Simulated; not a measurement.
# Changing one interface of W/SiC/NbN

The clean W/SiC/NbN junction against two with a changed interface. The lower electrode is W bcc(001), the upper one NbN rock salt(001); the barrier is SiC zinc blende(001) (Si and Si faces). In the first transport cell, after relaxation, the nearest pair of electrode and barrier is W–Si at 2.66 Å, at a slant, at the lower face and N–Si at 3.25 Å, at a slant, at the upper one. Added layers are forced onto the same net, whatever their own spacing. All share a net of side 3.134 Å, which strains the lower electrode by -1.1 %, the upper one by +0.3 % and the barrier by +1.2 %, against typed lattice constants near PBE's. The first steps treat the bulk electrodes alone.

Main program and level: unnamed code; PBE DFT, plane waves, PAW files, in the first sound run; inputs show where later runs differ.

## 1. Set-up

It takes space group I4/mmm (No. 139, tetragonal). Conventional cell: a = 3.134 Å, b = 3.134 Å, c = 3.195 Å, α = 90.00°, β = 90.00°, γ = 90.00°. Nearest to W lie 8 W at 2.73 Å.

## 2. The strained electrode, 2 atoms, electrode W bcc(001)

The electrode is held to the junction's net and relaxed along the normal; its spacing is used for the ideal lead layers.

input.yaml

```yaml
crystal:
  lattice:
    - [3.134, 0.0, 0.0]
    - [0.0, 3.134, 0.0]
    - [0.0, 0.0, 3.1952]
  atoms:
    - { symbol: W, position: [0.0, 0.0, 0.0] }
    - { symbol: W, position: [0.5, 0.5, 0.5] }
kpoints:
  mp_grid: { grid: [12, 12, 10] }
scf:
  occupations: { method: fermi_dirac, width: 0.1 }
  max_iter: 150
hamiltonian:
  xc: pbe
relax:
  f_tol: 0.01
  max_steps: 40
  cell: { fix: [a, b, angles] }
```

Run with:

```bash
dft run input.yaml --threads 4 --pin off --max-ram 12288MiB --backend cpu --events-out ev --progress --plain --runs-dir out
```

Numbers of over 12 decimals in the logs are rounded to 6 here.

The program printed:

```text
Engine: dft, aarch64-unknown-linux-gnu
Pseudopotentials: kind: paw
Pseudopotential: W, paw, valence charge 14, recommended cutoff 420 eV (normal), W.paw
Functional definition: PBE
  parameter kappa = 0.804
  parameter beta = 0.066725
  exchange = pbe_x(kappa = kappa, mu = beta*pi^2/3)
  correlation = pbe_c(beta = beta)
Crystal: 2 atoms, lattice volume = 31.383 Å³
Basis set: ecut = 420 eV, 619 PW (Γ), exchange–correlation on 48×48×48 points (8 copies of the dense FFT grid, shifted against one another)
Bands: 18, of which v1, the nominal top of the filled ones, is band 14 counted from 1 (13 counted from 0)
Symmetry: 32 space group operations
Space group: I4/mmm (ITA 139), of the structure as read, at distance tolerance 3.2e-5 Å
k-points: 168 of 1440
Non-local potential: W, projectors of the file, l = 0: 3, l = 1: 2, l = 2: 2, l = 3: 1
PAW form: soft (Blöchl's): semilocal exchange-correlation on the pseudo side does not see the compensation charge
PAW one-centre angular grid: W, 590 points (default); XC on 64 Gauss nodes
Initial density: superposition of atomic densities (neutral atoms: chi_scale 0, normalization atom), corrected by the library's trained network
Initial wavefunctions: pseudopotential atomic-orbital guess
Functional: x = pbe(κ = 0.804, μ = 0.219515), c = pbe(β = 0.066725)
SCF iter   1: F=—  HF=-20769.625887 eV  |F-HF|=—  |Δ(HF+E_count)|=         —  Δρ=1.84e-3  dr2=4.23e-4  ethr=1.77e-3  ⟨swp⟩=5.0  Hψ=12450  notcnv=0
preconditioner: auto → none  [metal: Δε(μ)=0.030 eV  Ē_g=5.693 eV  σ=0.100 eV  W_gap=0.08  n_scr=6 (ndim 8)  ℏωp=23.0 eV  f_vac=0.000  D(μ)=1.02/eV (n_scr^D=6)  sad-step TF]
SCF iter   2: F=—  HF=-20769.626608 eV  |F-HF|=—  |Δ(HF+E_count)|=   7.21e-4  Δρ=1.12e-3  dr2=1.70e-4  ethr=1.51e-6  ⟨swp⟩=2.4  Hψ=6712  notcnv=0
SCF iter   3: F=—  HF=-20769.626648 eV  |F-HF|=—  |Δ(HF+E_count)|=   4.03e-5  Δρ=2.84e-4  dr2=1.38e-5  ethr=6.09e-7  ⟨swp⟩=2.0  Hψ=5204  notcnv=0
SCF iter   4: F=—  HF=-20769.626634 eV  |F-HF|=—  |Δ(HF+E_count)|=   1.41e-5  Δρ=1.07e-4  dr2=1.54e-6  ethr=4.93e-8  ⟨swp⟩=3.0  Hψ=5482  notcnv=0
iter 5 did not close the SCF: its close was put off for the readings that it lacked (scf_convergence_deferred on its scf_iter line)
SCF iter   5: F=-20769.626633 eV  HF=-20769.626633 eV  |F-HF|=8.37e-10  |Δ(HF+E_count)|=   4.36e-7  Δρ=4.95e-6  dr2=4.32e-9  ethr=5.50e-9  ⟨swp⟩=2.1  Hψ=5075  notcnv=0
SCF iter   6: F=-20769.626633 eV  HF=-20769.626633 eV  |F-HF|=1.78e-10  |Δ(HF+E_count)|=  2.44e-10  Δρ=1.58e-6  dr2=2.78e-10  ethr=1.54e-11  ⟨swp⟩=1.5  Hψ=9740  notcnv=0
SCF 1 converged in 6 iterations: F = -20769.626633 eV  dr2 = 2.78e-10
  greatest PAW one-centre occupation: 1.000 electrons in one spin orbital (limit 2), on the W atom at site 1 (counted from 0), in its partial waves of l = 0
relax step   1: F+E_penalty+E_count = -20769.62663341 eV  Δ(F+E_penalty+E_count) = +0.000e0 eV  max|allowed force component| = 4.585e-30 eV/Å  Δτ_max = 0.0000 Å  P = +9.074 GPa  Ω = 31.383 Å³  fix = [a, b, alpha, beta, gamma]  reactions: a +11.232, b +11.232 GPa  (6 SCF iters, dr2 threshold 1.00e-7 eV, accepted)
Crystal: 2 atoms, lattice volume = 32.456 Å³
Basis set: ecut = 420 eV, 643 PW (Γ), exchange–correlation on 48×48×48 points (8 copies of the dense FFT grid, shifted against one another)
Initial density: handed on by an earlier stage of this run
Initial wavefunctions: those handed on with the density
iter 1 solved again at ethr=5.38e-6 eV; its pass at ethr=3.10e-3 eV (dr2=1.51e-3 eV) is discarded
SCF iter   1: F=—  HF=-20769.601580 eV  |F-HF|=—  |Δ(HF+E_count)|=         —  Δρ=3.66e-3  dr2=1.56e-3  ethr=5.38e-6  ⟨swp⟩=2.7  Hψ=19428  notcnv=0
preconditioner: auto → none  [metal: Δε(μ)=0.004 eV  Ē_g=5.483 eV  σ=0.100 eV  W_gap=0.01  n_scr=6 (ndim 8)  ℏωp=22.6 eV  f_vac=0.000  D(μ)=1.09/eV (n_scr^D=6)]
SCF iter   2: F=—  HF=-20769.601589 eV  |F-HF|=—  |Δ(HF+E_count)|=   8.65e-6  Δρ=1.77e-3  dr2=3.38e-4  ethr=5.38e-6  ⟨swp⟩=1.0  Hψ=3025  notcnv=0
SCF iter   3: F=—  HF=-20769.601642 eV  |F-HF|=—  |Δ(HF+E_count)|=   5.30e-5  Δρ=1.31e-4  dr2=2.05e-6  ethr=1.21e-6  ⟨swp⟩=1.0  Hψ=3025  notcnv=0
SCF iter   4: F=—  HF=-20769.601638 eV  |F-HF|=—  |Δ(HF+E_count)|=   3.71e-6  Δρ=1.41e-5  dr2=3.50e-8  ethr=7.33e-9  ⟨swp⟩=2.4  Hψ=5018  notcnv=0
iter 5 did not close the SCF: its close was put off for the readings that it lacked (scf_convergence_deferred on its scf_iter line)
SCF iter   5: F=-20769.601638 eV  HF=-20769.601638 eV  |F-HF|=9.28e-10  |Δ(HF+E_count)|=   7.04e-9  Δρ=4.81e-6  dr2=1.68e-9  ethr=1.25e-10  ⟨swp⟩=2.0  Hψ=4986  notcnv=0
SCF iter   6: F=-20769.601638 eV  HF=-20769.601638 eV  |F-HF|=7.28e-12  |Δ(HF+E_count)|=   1.01e-9  Δρ=6.24e-7  dr2=3.26e-11  ethr=6.01e-12  ⟨swp⟩=1.4  Hψ=7004  notcnv=0
SCF 2 converged in 6 iterations: F = -20769.601638 eV  dr2 = 3.26e-11
relax step   2: F+E_penalty+E_count = -20769.60163794 eV  Δ(F+E_penalty+E_count) = +2.500e-2 eV  max|allowed force component| = 6.271e-29 eV/Å  Δτ_max = 0.0000 Å  P = -1.274 GPa  Ω = 32.456 Å³  energy of the carried Pulay correction = -5.170e-4 eV  fix = [a, b, alpha, beta, gamma]  (6 SCF iters, dr2 threshold 2.00e-7 eV, rejected (line search))
Crystal: 2 atoms, lattice volume = 31.701 Å³
iter 1 solved again at ethr=2.54e-6 eV; its pass at ethr=3.10e-3 eV (dr2=7.10e-4 eV) is discarded
SCF iter   1: F=—  HF=-20769.630627 eV  |F-HF|=—  |Δ(HF+E_count)|=         —  Δρ=2.57e-3  dr2=7.34e-4  ethr=2.54e-6  ⟨swp⟩=2.7  Hψ=19356  notcnv=0
preconditioner: auto → none  [metal: Δε(μ)=0.018 eV  Ē_g=5.632 eV  σ=0.100 eV  W_gap=0.04  n_scr=6 (ndim 8)  ℏωp=22.8 eV  f_vac=0.000  D(μ)=1.05/eV (n_scr^D=6)]
SCF iter   2: F=—  HF=-20769.630633 eV  |F-HF|=—  |Δ(HF+E_count)|=   5.78e-6  Δρ=1.24e-3  dr2=1.59e-4  ethr=2.54e-6  ⟨swp⟩=1.0  Hψ=3025  notcnv=0
SCF iter   3: F=—  HF=-20769.630659 eV  |F-HF|=—  |Δ(HF+E_count)|=   2.59e-5  Δρ=8.81e-5  dr2=8.70e-7  ethr=5.70e-7  ⟨swp⟩=1.0  Hψ=3025  notcnv=0
SCF iter   4: F=—  HF=-20769.630652 eV  |F-HF|=—  |Δ(HF+E_count)|=   7.24e-6  Δρ=1.01e-5  dr2=1.43e-8  ethr=3.11e-9  ⟨swp⟩=2.2  Hψ=4888  notcnv=0
SCF iter   5: F=—  HF=-20769.630652 eV  |F-HF|=—  |Δ(HF+E_count)|=   1.23e-9  Δρ=3.43e-6  dr2=7.91e-10  ethr=5.09e-11  ⟨swp⟩=2.0  Hψ=5011  notcnv=0
SCF iter   6: F=-20769.630652 eV  HF=-20769.630652 eV  |F-HF|=1.09e-11  |Δ(HF+E_count)|=  5.17e-10  Δρ=4.12e-7  dr2=1.23e-11  ethr=1.00e-12  ⟨swp⟩=5.1  Hψ=14751  notcnv=0
SCF 3 converged in 6 iterations: F = -20769.630652 eV  dr2 = 1.23e-11
relax step   3: F+E_penalty+E_count = -20769.63065157 eV  Δ(F+E_penalty+E_count) = -4.018e-3 eV  max|allowed force component| = 3.303e-30 eV/Å  Δτ_max = 0.0000 Å  P = +5.789 GPa  Ω = 31.701 Å³  energy of the carried Pulay correction = -1.548e-4 eV  fix = [a, b, alpha, beta, gamma]  reactions: a +8.922, b +8.922 GPa  (6 SCF iters, accepted)
[...]
relax step   4: F+E_penalty+E_count = -20769.63071007 eV  Δ(F+E_penalty+E_count) = -5.850e-5 eV  max|allowed force component| = 1.578e-30 eV/Å  Δτ_max = 0.0000 Å  P = +6.080 GPa  Ω = 31.672 Å³  energy of the carried Pulay correction = -1.408e-4 eV  fix = [a, b, alpha, beta, gamma]  reactions: a +9.128, b +9.128 GPa  (7 SCF iters, dr2 threshold 2.00e-7 eV, accepted)
Initial wavefunctions: pseudopotential atomic-orbital guess (no wavefunctions were taken with the density)
iter 1 solved again at ethr=1.54e-8 eV; its pass at ethr=3.10e-3 eV (dr2=4.32e-6 eV) is discarded
SCF iter   1: F=—  HF=-20769.630851 eV  |F-HF|=—  |Δ(HF+E_count)|=         —  Δρ=3.19e-5  dr2=4.46e-8  ethr=1.54e-8  ⟨swp⟩=3.9  Hψ=22466  notcnv=0
SCF iter   2: F=—  HF=-20769.630846 eV  |F-HF|=—  |Δ(HF+E_count)|=   5.05e-6  Δρ=1.56e-5  dr2=9.84e-9  ethr=1.59e-10  ⟨swp⟩=2.7  Hψ=5365  notcnv=0
SCF iter   3: F=—  HF=-20769.630846 eV  |F-HF|=—  |Δ(HF+E_count)|=   6.60e-9  Δρ=1.03e-6  dr2=1.12e-10  ethr=3.51e-11  ⟨swp⟩=2.9  Hψ=5559  notcnv=0
iter 4 did not close the SCF: its close was put off for the readings that it lacked (scf_convergence_deferred on its scf_iter line)
SCF iter   4: F=-20769.630846 eV  HF=-20769.630846 eV  |F-HF|=3.64e-12  |Δ(HF+E_count)|=  2.55e-11  Δρ=2.40e-7  dr2=4.54e-12  ethr=1.00e-12  ⟨swp⟩=2.0  Hψ=4986  notcnv=0
iter 5 did not close the SCF: its close was put off for the readings that it lacked (scf_convergence_deferred on its scf_iter line)
SCF iter   5: F=-20769.630846 eV  HF=-20769.630846 eV  |F-HF|=1.09e-11  |Δ(HF+E_count)|=  1.82e-11  Δρ=3.29e-8  dr2=1.08e-13  ethr=1.00e-12  ⟨swp⟩=1.0  Hψ=3024  notcnv=0
iter 6 did not close the SCF: its close was put off for the readings that it lacked (scf_convergence_deferred on its scf_iter line)
SCF iter   6: F=-20769.630846 eV  HF=-20769.630846 eV  |F-HF|=1.46e-11  |Δ(HF+E_count)|=  1.09e-11  Δρ=3.88e-9  dr2=1.26e-15  ethr=1.00e-12  ⟨swp⟩=1.0  Hψ=3024  notcnv=0
iter 7 did not close the SCF: its close was put off for the readings that it lacked (scf_convergence_deferred on its scf_iter line)
SCF iter   7: F=-20769.630846 eV  HF=-20769.630846 eV  |F-HF|=3.64e-12  |Δ(HF+E_count)|=  7.28e-12  Δρ=3.57e-10  dr2=3.21e-17  ethr=1.00e-12  ⟨swp⟩=1.0  Hψ=3024  notcnv=0
SCF iter   8: F=-20769.630846 eV  HF=-20769.630846 eV  |F-HF|=3.64e-12  |Δ(HF+E_count)|=  3.64e-12  Δρ=5.82e-11  dr2=5.33e-19  ethr=1.00e-12  ⟨swp⟩=2.1  Hψ=7529  notcnv=0
SCF 5 converged in 8 iterations: F = -20769.630846 eV  dr2 = 5.33e-19
relax step   5: F+E_penalty+E_count = -20769.63084579 eV  Δ(F+E_penalty+E_count) = -1.357e-4 eV  max|allowed force component| = 2.169e-30 eV/Å  Δτ_max = 0.0000 Å  P = +6.079 GPa  Ω = 31.672 Å³  fix = [a, b, alpha, beta, gamma]  reactions: a +9.127, b +9.127 GPa  stress off target by 1.77e-2 GPa on what of the cell is left free  SCF on the basis re-selected at this cell (its energy is not comparable with the rows above)  (8 SCF iters)
basis re-selected at this cell: Δ(F+E_penalty+E_count) = -1.357e-4 eV, ΔP = -0.001 GPa vs the last step (what re-selecting the basis moved, of the pressure what is left beyond the Pulay correction that the steps carried, after the strain that the cell walked since its last selection, with what the two solves' SCF thresholds leave and, on support functions, any second-order correction that the steps lacked; it is no m [...]
SCF converged after 8 iterations
Free energy (F): -20769.630846 eV
Harris-Foulkes:  -20769.630846 eV  (|F-HF|=3.64e-12)
Internal energy: -20769.597194 eV  (E = F + TS)
E sigma→0 (E₀):  -20769.614020 eV
Entropy (-TS):   -0.033652 eV (-16.826 meV/atom)
Fermi energy:    22.630764 eV
--- Per-component energies (eV) ---
  E_band       = -161.993176
  E_kinetic    = 900.942292
  E_local      = -1195.807823  (includes V_loc(G=0)·N_el)
  E_nonlocal   = 0.717857
  E_hartree    = 430.112177
  E_xc         = -534.321684
  E_vxc        = -478.162703  (∫ρ·V_xc dr)
  E_paw        = -17124.945382  (= ΣΔE_a)
  E_vpaw       = -249.907029  (= ΣTr[D̂ρ^β])
  E_aug_tail   = -0.000125  (compensation charges beyond the density's cutoff)
  E_ewald      = -3246.294506
  E_smearing   = -0.033652  (= −TS)
  E_closure    = 0.000000  (closes the sum)
  Σ components = -20769.630846   (vs F -20769.630846, Δ=0.00e0)
--- Forces (eV/Å), atoms counted from 1 ---
  atom   1  W      0.00000000     0.00000000     0.00000000
  atom   2  W      0.00000000    -0.00000000    -0.00000000
  max |Σ_I F_I| component: 5.13e-30 eV/Å
--- Stress (GPa, compression-positive) ---
        9.126830      -0.000000       0.000000
        0.000000       9.126830       0.000000
        0.000000       0.000000      -0.017723
  P = ⅓ Tr σ = 6.0786 GPa (60.786 kbar)
--- Relaxed structure (4 steps of the walk, 3 accepted, 1 SCFs on fresh bases) ---
  F+E_penalty+E_count = -20769.63084579 eV   max|allowed force component| = 2.169e-30 eV/Å   (the final SCF, on the basis selected at the relaxed cell)
  cell:  # Å, volume = 31.6718 Å³
    - [3.134, 0, 0.0]
    - [0, 3.134, 0.0]
    - [0.0, 0.0, 3.224595]
  atoms:
    - { symbol: W, position: [0.0, 0.0, 0.0] }
    - { symbol: W, position: [0.5, 0.5, 0.5] }
```

Wall time 6.6 s (4 threads of Arm Neoverse V1, shared host); peak memory 0.38 GiB; 23 s of CPU time.

The steps of the relaxation:

```tsv
step	energy less that of the first step (eV)	largest force component (eV/Å)	pressure (GPa)	volume (Å³)
1	0.0000	0.0000	9.07	31.38
2	0.0250	0.0000	-1.27	32.46
3	-0.0040	0.0000	5.79	31.70
4	-0.0041	0.0000	6.08	31.67
5*	-0.0042	0.0000	6.08	31.67
```

Relaxation steps marked * repeat the geometry before them on a plane-wave basis chosen anew for their cell, so energy and pressure can jump there. Relaxation step 2 was tried and not accepted.

Forces are held to the 32 operations that the run works with; a distortion that breaks them can't arise in this run.

```tsv
conventional cell, symmetrised	before	after	change
a (Å)	3.134	3.134	+0.0 %
b (Å)	3.134	3.134	+0.0 %
c (Å)	3.195	3.225	+0.9 %
volume (Å³/atom)	15.69	15.84	+0.9 %
```

The relaxed structure:

```xyz
2
Lattice="3.1340 0.0000 0.0000 0.0000 3.1340 0.0000 0.0000 0.0000 3.2246" Properties=species:S:1:pos:R:3 pbc="T T T"
W     0.0000    0.0000    0.0000
W     1.5670    1.5670    1.6123
```

Numbers from this step:

| Property | Result |
| --- | --- |
| free energy | -20769.6308 eV |
| Fermi energy | 22.63 eV |
| pressure | 6.079 GPa |

## 3. Layer spacing of the electrode, 4 atoms, electrode NbN rock salt(001)

System of this step: NbN. Symmetry: I4/mmm, No. 139, tetragonal system. Conventional cell: a = 3.134 Å, b = 3.134 Å, c = 4.411 Å, α = 90.00°, β = 90.00°, γ = 90.00°. Nearest to N lie 6 Nb at 2.21 to 2.22 Å. Nearest to Nb lie 6 N at 2.21 to 2.22 Å. Farther neighbours and most contacts between anions are not listed.

The electrode is held to the junction's net and relaxed along the normal; its spacing is used for the ideal lead layers.

input.yaml, the sections that differ from step 2:

```yaml
crystal:
  lattice:
    - [3.134, 0.0, 0.0]
    - [0.0, 3.134, 0.0]
    - [0.0, 0.0, 4.4114982869]
  atoms:
    - { symbol: "N", position: [0.0, 0.0, 0.0] }
    - { symbol: Nb, position: [0.5, 0.5, 0.0] }
    - { symbol: "N", position: [0.5, 0.5, 0.5] }
    - { symbol: Nb, position: [0.0, 0.0, 0.5] }
kpoints:
  mp_grid: { grid: [12, 12, 7] }
# scf, hamiltonian, relax: as in step 2
```

The program printed:

```text
[...]
Crystal: 4 atoms, lattice volume = 43.330 Å³
Basis set: ecut = 420 eV, 855 PW (Γ), exchange–correlation on 48×48×60 points (8 copies of the dense FFT grid, shifted against one another)
Bands: 22, of which v1, the nominal top of the filled ones, is band 18 counted from 1 (17 counted from 0)
Symmetry: 32 space group operations
[...]
k-points: 112 of 1008
[...]
SCF iter   1: F=—  HF=-9876.456798 eV  |F-HF|=—  |Δ(HF+E_count)|=         —  Δρ=1.93e-3  dr2=6.12e-4  ethr=1.77e-3  ⟨swp⟩=5.0  Hψ=23304  notcnv=0
automatic band count: the SCF goes on with 26 bands, as 22 were too few: the levels above may hold too much charge
[...]
SCF iter   2: F=—  HF=-9876.456610 eV  |F-HF|=—  |Δ(HF+E_count)|=   1.88e-4  Δρ=1.18e-3  dr2=2.70e-4  ethr=1.70e-6  ⟨swp⟩=2.0  Hψ=4959  notcnv=0
[...]
SCF iter   6: F=-9876.457011 eV  HF=-9876.457011 eV  |F-HF|=6.66e-10  |Δ(HF+E_count)|=   1.99e-8  Δρ=1.97e-6  dr2=8.59e-10  ethr=7.06e-11  ⟨swp⟩=1.9  Hψ=8602  notcnv=0
SCF 1 converged in 6 iterations: F = -9876.457011 eV  dr2 = 8.59e-10
[...]
relax step   1: F+E_penalty+E_count = -9876.45701070 eV  Δ(F+E_penalty+E_count) = +0.000e0 eV  max|allowed force component| = 5.041e-30 eV/Å  Δτ_max = 0.0000 Å  P = -0.682 GPa  Ω = 43.330 Å³  fix = [a, b, alpha, beta, gamma]  reactions: a -1.750, b -1.750 GPa  (6 SCF iters, dr2 threshold 1.00e-7 eV, accepted)
Crystal: 4 atoms, lattice volume = 43.423 Å³
Bands: 26, of which v1, the nominal top of the filled ones, is band 18 counted from 1 (17 counted from 0)
[...]
SCF iter   6: F=-9876.457184 eV  HF=-9876.457184 eV  |F-HF|=1.82e-12  |Δ(HF+E_count)|=  1.53e-10  Δρ=1.92e-7  dr2=1.12e-11  ethr=1.00e-12  ⟨swp⟩=1.0  Hψ=6875  notcnv=0
SCF 2 converged in 6 iterations: F = -9876.457184 eV  dr2 = 1.12e-11
relax step   2: F+E_penalty+E_count = -9876.45718372 eV  Δ(F+E_penalty+E_count) = -1.730e-4 eV  max|allowed force component| = 6.508e-30 eV/Å  Δτ_max = 0.0000 Å  P = -1.350 GPa  Ω = 43.423 Å³  energy of the carried Pulay correction = -2.439e-4 eV  fix = [a, b, alpha, beta, gamma]  reactions: a -2.019, b -2.019 GPa  (6 SCF iters, dr2 threshold 4.00e-7 eV, accepted)
[...]
SCF iter   9: F=-9876.457419 eV  HF=-9876.457419 eV  |F-HF|=3.64e-12  |Δ(HF+E_count)|=  5.46e-12  Δρ=4.47e-9  dr2=3.93e-15  ethr=1.00e-12  ⟨swp⟩=1.0  Hψ=6272  notcnv=0
SCF 3 converged in 9 iterations: F = -9876.457419 eV  dr2 = 3.93e-15
relax step   3: F+E_penalty+E_count = -9876.45741882 eV  Δ(F+E_penalty+E_count) = -2.351e-4 eV  max|allowed force component| = 4.622e-30 eV/Å  Δτ_max = 0.0000 Å  P = -1.342 GPa  Ω = 43.423 Å³  fix = [a, b, alpha, beta, gamma]  reactions: a -2.013, b -2.013 GPa  stress off target by 1.38e-3 GPa on what of the cell is left free  SCF on the basis re-selected at this cell (its energy is not comparable with the rows above)  (9 SCF iters)
[...]
SCF converged after 9 iterations
Free energy (F): -9876.457419 eV
[...]
Internal energy: -9876.394527 eV  (E = F + TS)
E sigma→0 (E₀):  -9876.425973 eV
Entropy (-TS):   -0.062892 eV (-15.723 meV/atom)
Fermi energy:    20.036205 eV
[...]
--- Stress (GPa, compression-positive) ---
       -2.013497       0.000000       0.000000
        0.000000      -2.013497       0.000000
        0.000000       0.000000       0.001383
  P = ⅓ Tr σ = -1.3419 GPa (-13.419 kbar)
--- Relaxed structure (2 steps of the walk, 2 accepted, 1 SCFs on fresh bases) ---
[...]
cell:  # Å, volume = 43.4226 Å³
    - [3.134, 0, 0.0]
    - [0, 3.134, 0.0]
    - [0.0, 0.0, 4.420976]
  atoms:
    - { symbol: N, position: [0.0, 0.0, 0.0] }
    - { symbol: Nb, position: [0.5, 0.5, 0.0] }
    - { symbol: N, position: [0.5, 0.5, 0.5] }
    - { symbol: Nb, position: [0.0, 0.0, 0.5] }
```

Elapsed: 5.4 s, on 4 threads; peak memory 0.41 GiB.

Relaxation path:

```tsv
step	energy less that of the first step (eV)	largest force component (eV/Å)	pressure (GPa)	volume (Å³)
1	0.0000	0.0000	-0.68	43.33
2	-0.0002	0.0000	-1.35	43.42
3*	-0.0004	0.0000	-1.34	43.42
```

Relaxation steps marked * repeat the geometry before them on a plane-wave basis chosen anew for their cell, so energy and pressure can jump there.

The run keeps the 32 symmetry operations that it works with, so distortions that break them were not tested.

```tsv
conventional cell, symmetrised	before	after	change
a (Å)	3.134	3.134	+0.0 %
b (Å)	3.134	3.134	+0.0 %
c (Å)	4.411	4.421	+0.2 %
volume (Å³/atom)	10.83	10.86	+0.2 %
```

Final coordinates:

```xyz
4
Lattice="3.1340 0.0000 0.0000 0.0000 3.1340 0.0000 0.0000 0.0000 4.4210" Properties=species:S:1:pos:R:3 pbc="T T T"
N     0.0000    0.0000    0.0000
Nb    1.5670    1.5670    0.0000
N     1.5670    1.5670    2.2105
Nb    0.0000    0.0000    2.2105
```

Numbers from this step:

* free energy: -9876.4574 eV
* Fermi energy: 20.04 eV
* pressure: -1.342 GPa

The cell grew by 0.2 % in volume.

(Continued in part 2 of 7.)

[Logs are printed without paths, hosts, clocks, repeated set-up lines and the standing remarks that a program may print on its own settings, such as how far it seeks lower states.]

[Hosts, paths, dates, database ids (printed as entryN), source tags and the programs' standing remarks are cut or masked in the printed files.]
